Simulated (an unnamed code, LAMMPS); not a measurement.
# Amorphous 25HfO2-75SiO2 (mol %) (84 atoms): geometry optimisation, part 2 of 4

Wanted: the relaxed structure of amorphous 25HfO2-75SiO2 (mol %) (84 atoms) and its electronic structure.

unnamed code; Kohn-Sham DFT, PBE, PAW (set soft_2), plane waves.

The cell: 7 Hf, 21 Si and 56 O. The quench rate of 50 K/ps is many orders above laboratory rates. The network of bonds at the start is that of the classical potential that made the cell. Only the Γ point is sampled in the main run, in a cell whose shortest periodic width is 11 Å. The levels lack spin–orbit coupling.

So far. Step 3 (Single point at the start): Neighbours are counted within 2.16 Å (O-Si), 2.82 Å (O-Hf).

### 4. Cell and atoms relaxed

Cell and atoms are freed together, to release stress as well as forces.

File input.yaml:

```yaml
crystal:
  lattice:
    - [10.7439, 0.0, 0.0]
    - [0.0, 10.7439, 0.0]
    - [0.0, 0.0, 10.7439]
  atoms:
    [... the 84 atom lines of step 3 ...]
kpoints:
  mp_grid: { grid: [1, 1, 1] }
hamiltonian:
  xc: pbe
scf:
  occupations: { method: fermi_dirac, width: 0.025 }
output:
  forces: true
relax:
  f_tol: 0.04
  max_steps: 250
  cell: {}
```

Started as:

```bash
$ dft run input.yaml --threads 4 --pin off --max-ram 8192MiB --backend cpu --events-out ev --progress --plain --runs-dir out
```

Output:

```text
[...]
Crystal: 84 atoms, lattice volume = 1240.183 Å³
Basis set: ecut = 420 eV, 24207 PW (Γ), exchange–correlation on 144×144×144 points (8 copies of the dense FFT grid, shifted against one another)
Bands: 385, of which v1, the nominal top of the filled ones, is band 301 counted from 1 (300 counted from 0)
Symmetry: 1 space group operations
[...]
k-points: 1
[...]
SCF iter   1: F=—  HF=-155271.941898 eV  |F-HF|=—  |Δ(HF+E_count)|=         —  Δρ=2.93e-3  dr2=1.09e-1  ethr=1.77e-3  ⟨swp⟩=5.0  Hψ=1518  notcnv=0  defer=61
[...]
SCF iter  10: F=-155271.950021 eV  HF=-155271.950021 eV  |F-HF|=3.00e-9  |Δ(HF+E_count)|=   6.24e-8  Δρ=1.87e-6  dr2=4.07e-8  ethr=1.66e-11  ⟨swp⟩=4.0  Hψ=1197  notcnv=0
SCF 1 converged in 10 iterations: F = -155271.950021 eV  dr2 = 4.07e-8
[...]
relax step   1: F+E_penalty+E_count = -155271.95002121 eV  Δ(F+E_penalty+E_count) = +0.000e0 eV  max|allowed force component| = 2.812e0 eV/Å  Δτ_max = 0.0000 Å  P = -2.490 GPa  Ω = 1240.183 Å³  (10 SCF iters, dr2 threshold 1.00e-7 eV, accepted)
[... from here on, the SCF cycles and remarks between the steps are left out ...]
relax step   2: F+E_penalty+E_count = -155275.32988954 eV  Δ(F+E_penalty+E_count) = -3.380e0 eV  max|allowed force component| = 1.736e0 eV/Å  Δτ_max = 0.1539 Å  P = +1.408 GPa  Ω = 1200.940 Å³  energy of the carried Pulay correction = +1.366e-1 eV  (9 SCF iters, dr2 threshold 8.40e-6 eV, accepted)
relax step   3: F+E_penalty+E_count = -155276.27866315 eV  Δ(F+E_penalty+E_count) = -9.488e-1 eV  max|allowed force component| = 1.432e0 eV/Å  Δτ_max = 0.0884 Å  P = +0.638 GPa  Ω = 1204.729 Å³  energy of the carried Pulay correction = +1.232e-1 eV  (7 SCF iters, dr2 threshold 8.40e-6 eV, accepted)
relax step   4: F+E_penalty+E_count = -155277.27121927 eV  Δ(F+E_penalty+E_count) = -9.926e-1 eV  max|allowed force component| = 3.551e-1 eV/Å  Δτ_max = 0.2000 Å  P = +0.293 GPa  Ω = 1194.973 Å³  energy of the carried Pulay correction = +1.578e-1 eV  (8 SCF iters, dr2 threshold 8.40e-6 eV, accepted)
relax step   5: F+E_penalty+E_count = -155277.51264734 eV  Δ(F+E_penalty+E_count) = -2.414e-1 eV  max|allowed force component| = 2.128e-1 eV/Å  Δτ_max = 0.2000 Å  P = +0.025 GPa  Ω = 1197.928 Å³  energy of the carried Pulay correction = +1.473e-1 eV  (7 SCF iters, dr2 threshold 7.88e-6 eV, accepted)
relax step   6: F+E_penalty+E_count = -155277.65366500 eV  Δ(F+E_penalty+E_count) = -1.410e-1 eV  max|allowed force component| = 1.685e-1 eV/Å  Δτ_max = 0.2000 Å  P = -0.017 GPa  Ω = 1198.594 Å³  energy of the carried Pulay correction = +1.449e-1 eV  (8 SCF iters, dr2 threshold 2.83e-6 eV, accepted)
relax step   7: F+E_penalty+E_count = -155277.73215156 eV  Δ(F+E_penalty+E_count) = -7.849e-2 eV  max|allowed force component| = 1.859e-1 eV/Å  Δτ_max = 0.2000 Å  P = -0.016 GPa  Ω = 1200.020 Å³  energy of the carried Pulay correction = +1.398e-1 eV  (8 SCF iters, dr2 threshold 1.77e-6 eV, accepted)
relax step   8: F+E_penalty+E_count = -155277.79251783 eV  Δ(F+E_penalty+E_count) = -6.037e-2 eV  max|allowed force component| = 1.568e-1 eV/Å  Δτ_max = 0.2000 Å  P = +0.002 GPa  Ω = 1202.570 Å³  energy of the carried Pulay correction = +1.308e-1 eV  (9 SCF iters, dr2 threshold 2.16e-6 eV, accepted)
relax step   9: F+E_penalty+E_count = -155277.77840876 eV  Δ(F+E_penalty+E_count) = +1.411e-2 eV  max|allowed force component| = 3.149e-1 eV/Å  Δτ_max = 0.1810 Å  P = -0.163 GPa  Ω = 1206.315 Å³  energy of the carried Pulay correction = +1.176e-1 eV  (9 SCF iters, dr2 threshold 1.54e-6 eV, rejected (line search))
relax step  10: F+E_penalty+E_count = -155277.82371137 eV  Δ(F+E_penalty+E_count) = -3.119e-2 eV  max|allowed force component| = 1.711e-1 eV/Å  Δτ_max = 0.0905 Å  P = -0.011 GPa  Ω = 1204.578 Å³  energy of the carried Pulay correction = +1.237e-1 eV  (13 SCF iters, accepted)
relax step  11: F+E_penalty+E_count = -155277.84609108 eV  Δ(F+E_penalty+E_count) = -2.238e-2 eV  max|allowed force component| = 3.729e-1 eV/Å  Δτ_max = 0.0974 Å  P = +0.015 GPa  Ω = 1205.836 Å³  energy of the carried Pulay correction = +1.193e-1 eV  (8 SCF iters, dr2 threshold 1.83e-6 eV, accepted)
relax step  12: F+E_penalty+E_count = -155277.91539011 eV  Δ(F+E_penalty+E_count) = -6.930e-2 eV  max|allowed force component| = 2.810e-1 eV/Å  Δτ_max = 0.1500 Å  P = +0.109 GPa  Ω = 1203.952 Å³  energy of the carried Pulay correction = +1.260e-1 eV  (8 SCF iters, dr2 threshold 8.40e-6 eV, accepted)
relax step  13: F+E_penalty+E_count = -155277.94507436 eV  Δ(F+E_penalty+E_count) = -2.968e-2 eV  max|allowed force component| = 1.364e-1 eV/Å  Δτ_max = 0.1608 Å  P = -0.012 GPa  Ω = 1205.760 Å³  energy of the carried Pulay correction = +1.196e-1 eV  (7 SCF iters, dr2 threshold 4.94e-6 eV, accepted)
relax step  14: F+E_penalty+E_count = -155277.94651052 eV  Δ(F+E_penalty+E_count) = -1.436e-3 eV  max|allowed force component| = 3.265e-2 eV/Å  Δτ_max = 0.0415 Å  P = -0.007 GPa  Ω = 1207.119 Å³  energy of the carried Pulay correction = +1.148e-1 eV  (7 SCF iters, dr2 threshold 1.16e-6 eV, accepted)
relax step  15: F+E_penalty+E_count = -155277.95970274 eV  Δ(F+E_penalty+E_count) = -1.319e-2 eV  max|allowed force component| = 3.489e-2 eV/Å  Δτ_max = 0.0000 Å  P = -0.045 GPa  Ω = 1207.119 Å³  stress off target by 3.14e-1 GPa  SCF on the basis re-selected at this cell (its energy is not comparable with the rows above)  (8 SCF iters)
relax step  16: F+E_penalty+E_count = -155277.97900967 eV  Δ(F+E_penalty+E_count) = -1.931e-2 eV  max|allowed force component| = 4.108e-2 eV/Å  Δτ_max = 0.0489 Å  P = +0.006 GPa  Ω = 1204.779 Å³  energy of the carried Pulay correction = +8.289e-3 eV  (9 SCF iters, dr2 threshold 2.47e-7 eV, accepted)
relax step  17: F+E_penalty+E_count = -155277.97726256 eV  Δ(F+E_penalty+E_count) = +1.747e-3 eV  max|allowed force component| = 1.743e-2 eV/Å  Δτ_max = 0.0210 Å  P = -0.005 GPa  Ω = 1205.872 Å³  energy of the carried Pulay correction = +4.539e-3 eV  (8 SCF iters, dr2 threshold 1.05e-7 eV, accepted)
relax step  18: F+E_penalty+E_count = -155277.97491619 eV  Δ(F+E_penalty+E_count) = +2.346e-3 eV  max|allowed force component| = 1.740e-2 eV/Å  Δτ_max = 0.0000 Å  P = -0.009 GPa  Ω = 1205.872 Å³  stress off target by 4.04e-2 GPa  SCF on the basis re-selected at this cell (its energy is not comparable with the rows above)  (6 SCF iters)
basis re-selected at this cell: Δ(F+E_penalty+E_count) = +2.346e-3 eV, ΔP = -0.004 GPa vs the last step (what re-selecting the basis moved, of the pressure what is left beyond the Pulay correction that the steps carried, after the strain that the cell walked since its last selection, [...]
SCF converged after 6 iterations
Free energy (F): -155277.974916 eV
[...]
Internal energy: -155277.974916 eV  (E = F + TS)
E sigma→0 (E₀):  -155277.974916 eV
Fermi energy:    6.144176 eV
[...]
--- Forces (eV/Å), atoms counted from 1 ---
  atom   1  Hf     0.00193804    -0.00139010     0.00566423
  atom   2  Hf    -0.00618777     0.01027115    -0.00541256
  atom   3  Hf    -0.00161055    -0.00671371     0.00791201
  atom   4  Hf     0.00056472     0.00102252    -0.00838803
  atom   5  Hf     0.00917593     0.00721284    -0.00398406
  atom   6  Hf     0.00026516     0.00052932    -0.00631124
  atom   7  Hf     0.00312366     0.00356888    -0.00863888
  atom   8  Si     0.01634685    -0.00681974     0.00683650
  atom   9  Si    -0.00183716     0.00499135     0.00411282
  atom  10  Si    -0.00899148    -0.00306608     0.00631800
  atom  11  Si    -0.00191064    -0.01087277     0.00350486
  atom  12  Si    -0.01524306    -0.00721597    -0.00743724
  atom  13  Si     0.00314314     0.00394025     0.00081418
  atom  14  Si    -0.00408306     0.00296739    -0.00091870
[...]
atom  83  O      0.00186829    -0.00208949     0.00633636
  atom  84  O      0.00274859     0.00148717     0.00987656
  max |Σ_I F_I| component: 3.08e-6 eV/Å
--- Stress (GPa, compression-positive) ---
       -0.035637       0.005272       0.003867
        0.005272      -0.017023       0.029608
        0.003866       0.029605       0.024567
  P = ⅓ Tr σ = -0.0094 GPa (-0.094 kbar)
--- Relaxed structure (16 steps of the walk, 15 accepted, 2 SCFs on fresh bases) ---
  F+E_penalty+E_count = -155277.97491619 eV   max|allowed force component| = 1.740e-2 eV/Å   (the final SCF, on the basis selected at the relaxed cell)
  cell:  # Å, volume = 1205.8718 Å³
    - [10.350725, 0.174573, -0.064973]
    - [0.174573, 10.598544, 0.363479]
    - [-0.064973, 0.363479, 11.008196]
  atoms:
    - { symbol: Hf, position: [0.041072, 0.906945, 0.688075] }
    - { symbol: Hf, position: [0.510877, 0.519250, 0.609324] }
    - { symbol: Hf, position: [0.653290, 0.904988, 1.001660] }
    - { symbol: Hf, position: [0.438506, 0.800011, 0.739215] }
[...]
- { symbol: O, position: [0.274984, 0.893277, 0.770159] }
```

It took 3.8 min on 4 threads of Arm Neoverse V2, shared host; peak memory 1.6 GiB.

Relaxation path:

```csv
step,energy less that of the first step (eV),largest force component (eV/Å),pressure (GPa),volume (Å³)
1,0.0000,2.8115,-2.49,1240.18
2,-3.3799,1.7363,1.41,1200.94
3,-4.3286,1.4325,0.64,1204.73
4,-5.3212,0.3551,0.29,1194.97
5,-5.5626,0.2128,0.03,1197.93
6,-5.7036,0.1685,-0.02,1198.59
7,-5.7821,0.1859,-0.02,1200.02
8,-5.8425,0.1568,0.00,1202.57
9,-5.8284,0.3149,-0.16,1206.31
10,-5.8737,0.1711,-0.01,1204.58
11,-5.8961,0.3729,0.01,1205.84
12,-5.9654,0.2810,0.11,1203.95
13,-5.9951,0.1364,-0.01,1205.76
14,-5.9965,0.0327,-0.01,1207.12
15*,-6.0097,0.0349,-0.04,1207.12
16,-6.0290,0.0411,0.01,1204.78
17,-6.0272,0.0174,-0.01,1205.87
18*,-6.0249,0.0174,-0.01,1205.87
```

Relaxation steps marked * repeat the geometry before them on a plane-wave basis chosen anew for their cell, so energy and pressure can jump there. Relaxation step 9 was tried and not accepted.

```csv
cell as run,before,after,change
a (Å),10.744,10.352,-3.6 %
b (Å),10.744,10.606,-1.3 %
c (Å),10.744,11.014,+2.5 %
α (°),90.00,86.15,-4.3 %
β (°),90.00,90.67,+0.7 %
γ (°),90.00,88.10,-2.1 %
volume (Å³/atom),14.76,14.36,-2.8 %
```

The atoms that moved most (Å, as changes of fractional coordinates times the final cell):

```csv
atom,dx,dy,dz,length
O51,0.992,0.215,0.722,1.246
O80,-0.689,-0.452,-0.220,0.853
O40,0.417,-0.391,-0.524,0.776
O68,0.675,-0.341,0.104,0.764
O60,-0.378,-0.602,0.105,0.719
O70,0.034,0.041,-0.688,0.690
Si17,0.541,0.083,0.342,0.646
Hf2,0.358,0.185,0.472,0.620
```

The relaxation changed the energy by -71.7 meV/atom, and atoms moved by 0.39 Å r.m.s., 1.2 Å at most.

### 5. Local order after relaxation

Bonds before and after, by the cutoffs listed below:

```csv
pair,bonds before,bonds after,mean before (Å),mean after (Å),spread before (Å),spread after (Å)
O-Si,84,84,1.632,1.636,0.055,0.027
O-Hf,38,38,2.143,2.111,0.098,0.186
```

Density 3.77 g/cm³, 14.36 Å³ an atom.

Pair distribution functions g(r), in bins of 0.2 Å:

```csv
r (Å),total,O-O,O-Si,O-Hf,Si-Si,Si-Hf,Hf-Hf
1.50,0.16,0.00,0.49,0.00,0.00,0.00,0.00
1.70,4.11,0.00,12.32,0.00,0.00,0.00,0.00
1.90,0.53,0.00,0.00,4.75,0.00,0.00,0.00
2.10,0.41,0.00,0.00,3.71,0.00,0.00,0.00
2.30,0.18,0.00,0.00,1.59,0.00,0.00,0.00
2.50,0.51,0.99,0.00,0.57,0.00,0.00,0.00
2.70,2.15,4.83,0.00,0.00,0.00,0.00,0.00
2.90,0.57,1.00,0.00,0.00,1.75,0.41,0.00
3.10,0.75,0.83,0.34,0.00,3.62,1.02,0.00
3.30,0.73,0.67,0.52,0.23,1.45,3.21,1.89
3.50,1.00,0.75,1.24,0.80,0.00,3.73,1.62
3.70,0.95,0.76,1.39,0.98,0.00,0.49,2.79
3.90,1.03,0.66,1.60,1.20,0.70,0.21,2.54
4.10,1.12,0.74,1.69,1.46,0.63,0.40,1.12
4.30,1.18,0.73,1.55,1.85,1.18,1.06,2.15
4.50,1.08,1.07,0.95,1.82,0.98,0.49,0.00
4.70,0.94,0.96,0.83,1.17,0.98,0.89,0.88
4.90,1.03,1.35,0.75,0.67,1.16,0.83,0.00
5.10,1.12,1.36,0.74,0.75,2.10,1.12,0.76
```

Bonds by pair of elements; cutoffs follow the first minimum of g(r), held within bounds set by covalent radii, and pairs that aren't listed don't count as bonded:

```csv
pair A-B,cutoff (Å),bonds,mean length (Å),spread (Å),shortest (Å),B about A,A about B
O-Si,2.08,84,1.64,0.027,1.60,1.5,4
O-Hf,2.93,38,2.11,0.186,1.91,0.679,5.43
```

How many atoms have how many bonded neighbours:

```csv
element,mean,2,3,4,5,6,7
Hf,5.43,0,0,0,5,1,1
O,2.18,46,10,0,0,0,0
Si,4,0,0,21,0,0,0
```

Bond angles (no mean is given where the spread exceeds 20°):

```csv
angle,count,mean (°),spread (°)
O-Si-O,126,109,4.7
O-Hf-O,86,-,-
Hf-O-Si,35,-,-
Si-O-Si,30,144,13
Hf-O-Hf,11,118,15.9
```

Oxygen atoms by the number of network formers (Si, P, Ge, B, Al, As, Ga) bound to them:

```csv
network formers bound to O,O atoms,per cent
0,2,3.6
1,24,42.9
2,30,53.6
```

Network units: each former by its oxygen neighbours and how many of them bridge to another former:

```csv
former,O neighbours,bridging O,atoms
Si,4,1,1
Si,4,2,7
Si,4,3,7
Si,4,4,6
```

Bond length by coordination (bonds to H left out):

```csv
element,coordination,atoms,mean bond length (Å)
Hf,5,5,2.07
Hf,6,1,2.17
Hf,7,1,2.22
O,2,46,1.70
O,3,10,2.04
```

Among the first-shell peaks of g(r) are those at about 2.7 Å (O-O), 1.6 Å (O-Si), 2.0 Å (O-Hf), 3.1 Å (Si-Si) and 3.4 Å (Si-Hf). With the cutoffs above, 71 % of Hf atoms have 5, 82 % of O atoms have 2 and all Si atoms have 4 bonded neighbours. The O-Si-O angle averages 109° with a spread of 5°. 54 % of the oxygens bridge two formers and 43 % are non-bridging; 4 % join none.

(Part 2 of 4 ends here.)

[Long decimals in the printed logs are rounded to 6 places.]

[Logs are printed without paths, hosts, clocks, repeated set-up lines and the standing remarks that a program may print on its own settings, such as how far it seeks lower states.]

[Hosts, paths, dates, database ids (printed as entryN), source tags and the programs' standing remarks are cut or masked in the printed files.]

[A walk said to have stopped at its limit may instead have ended on an SCF cycle that didn't converge.]
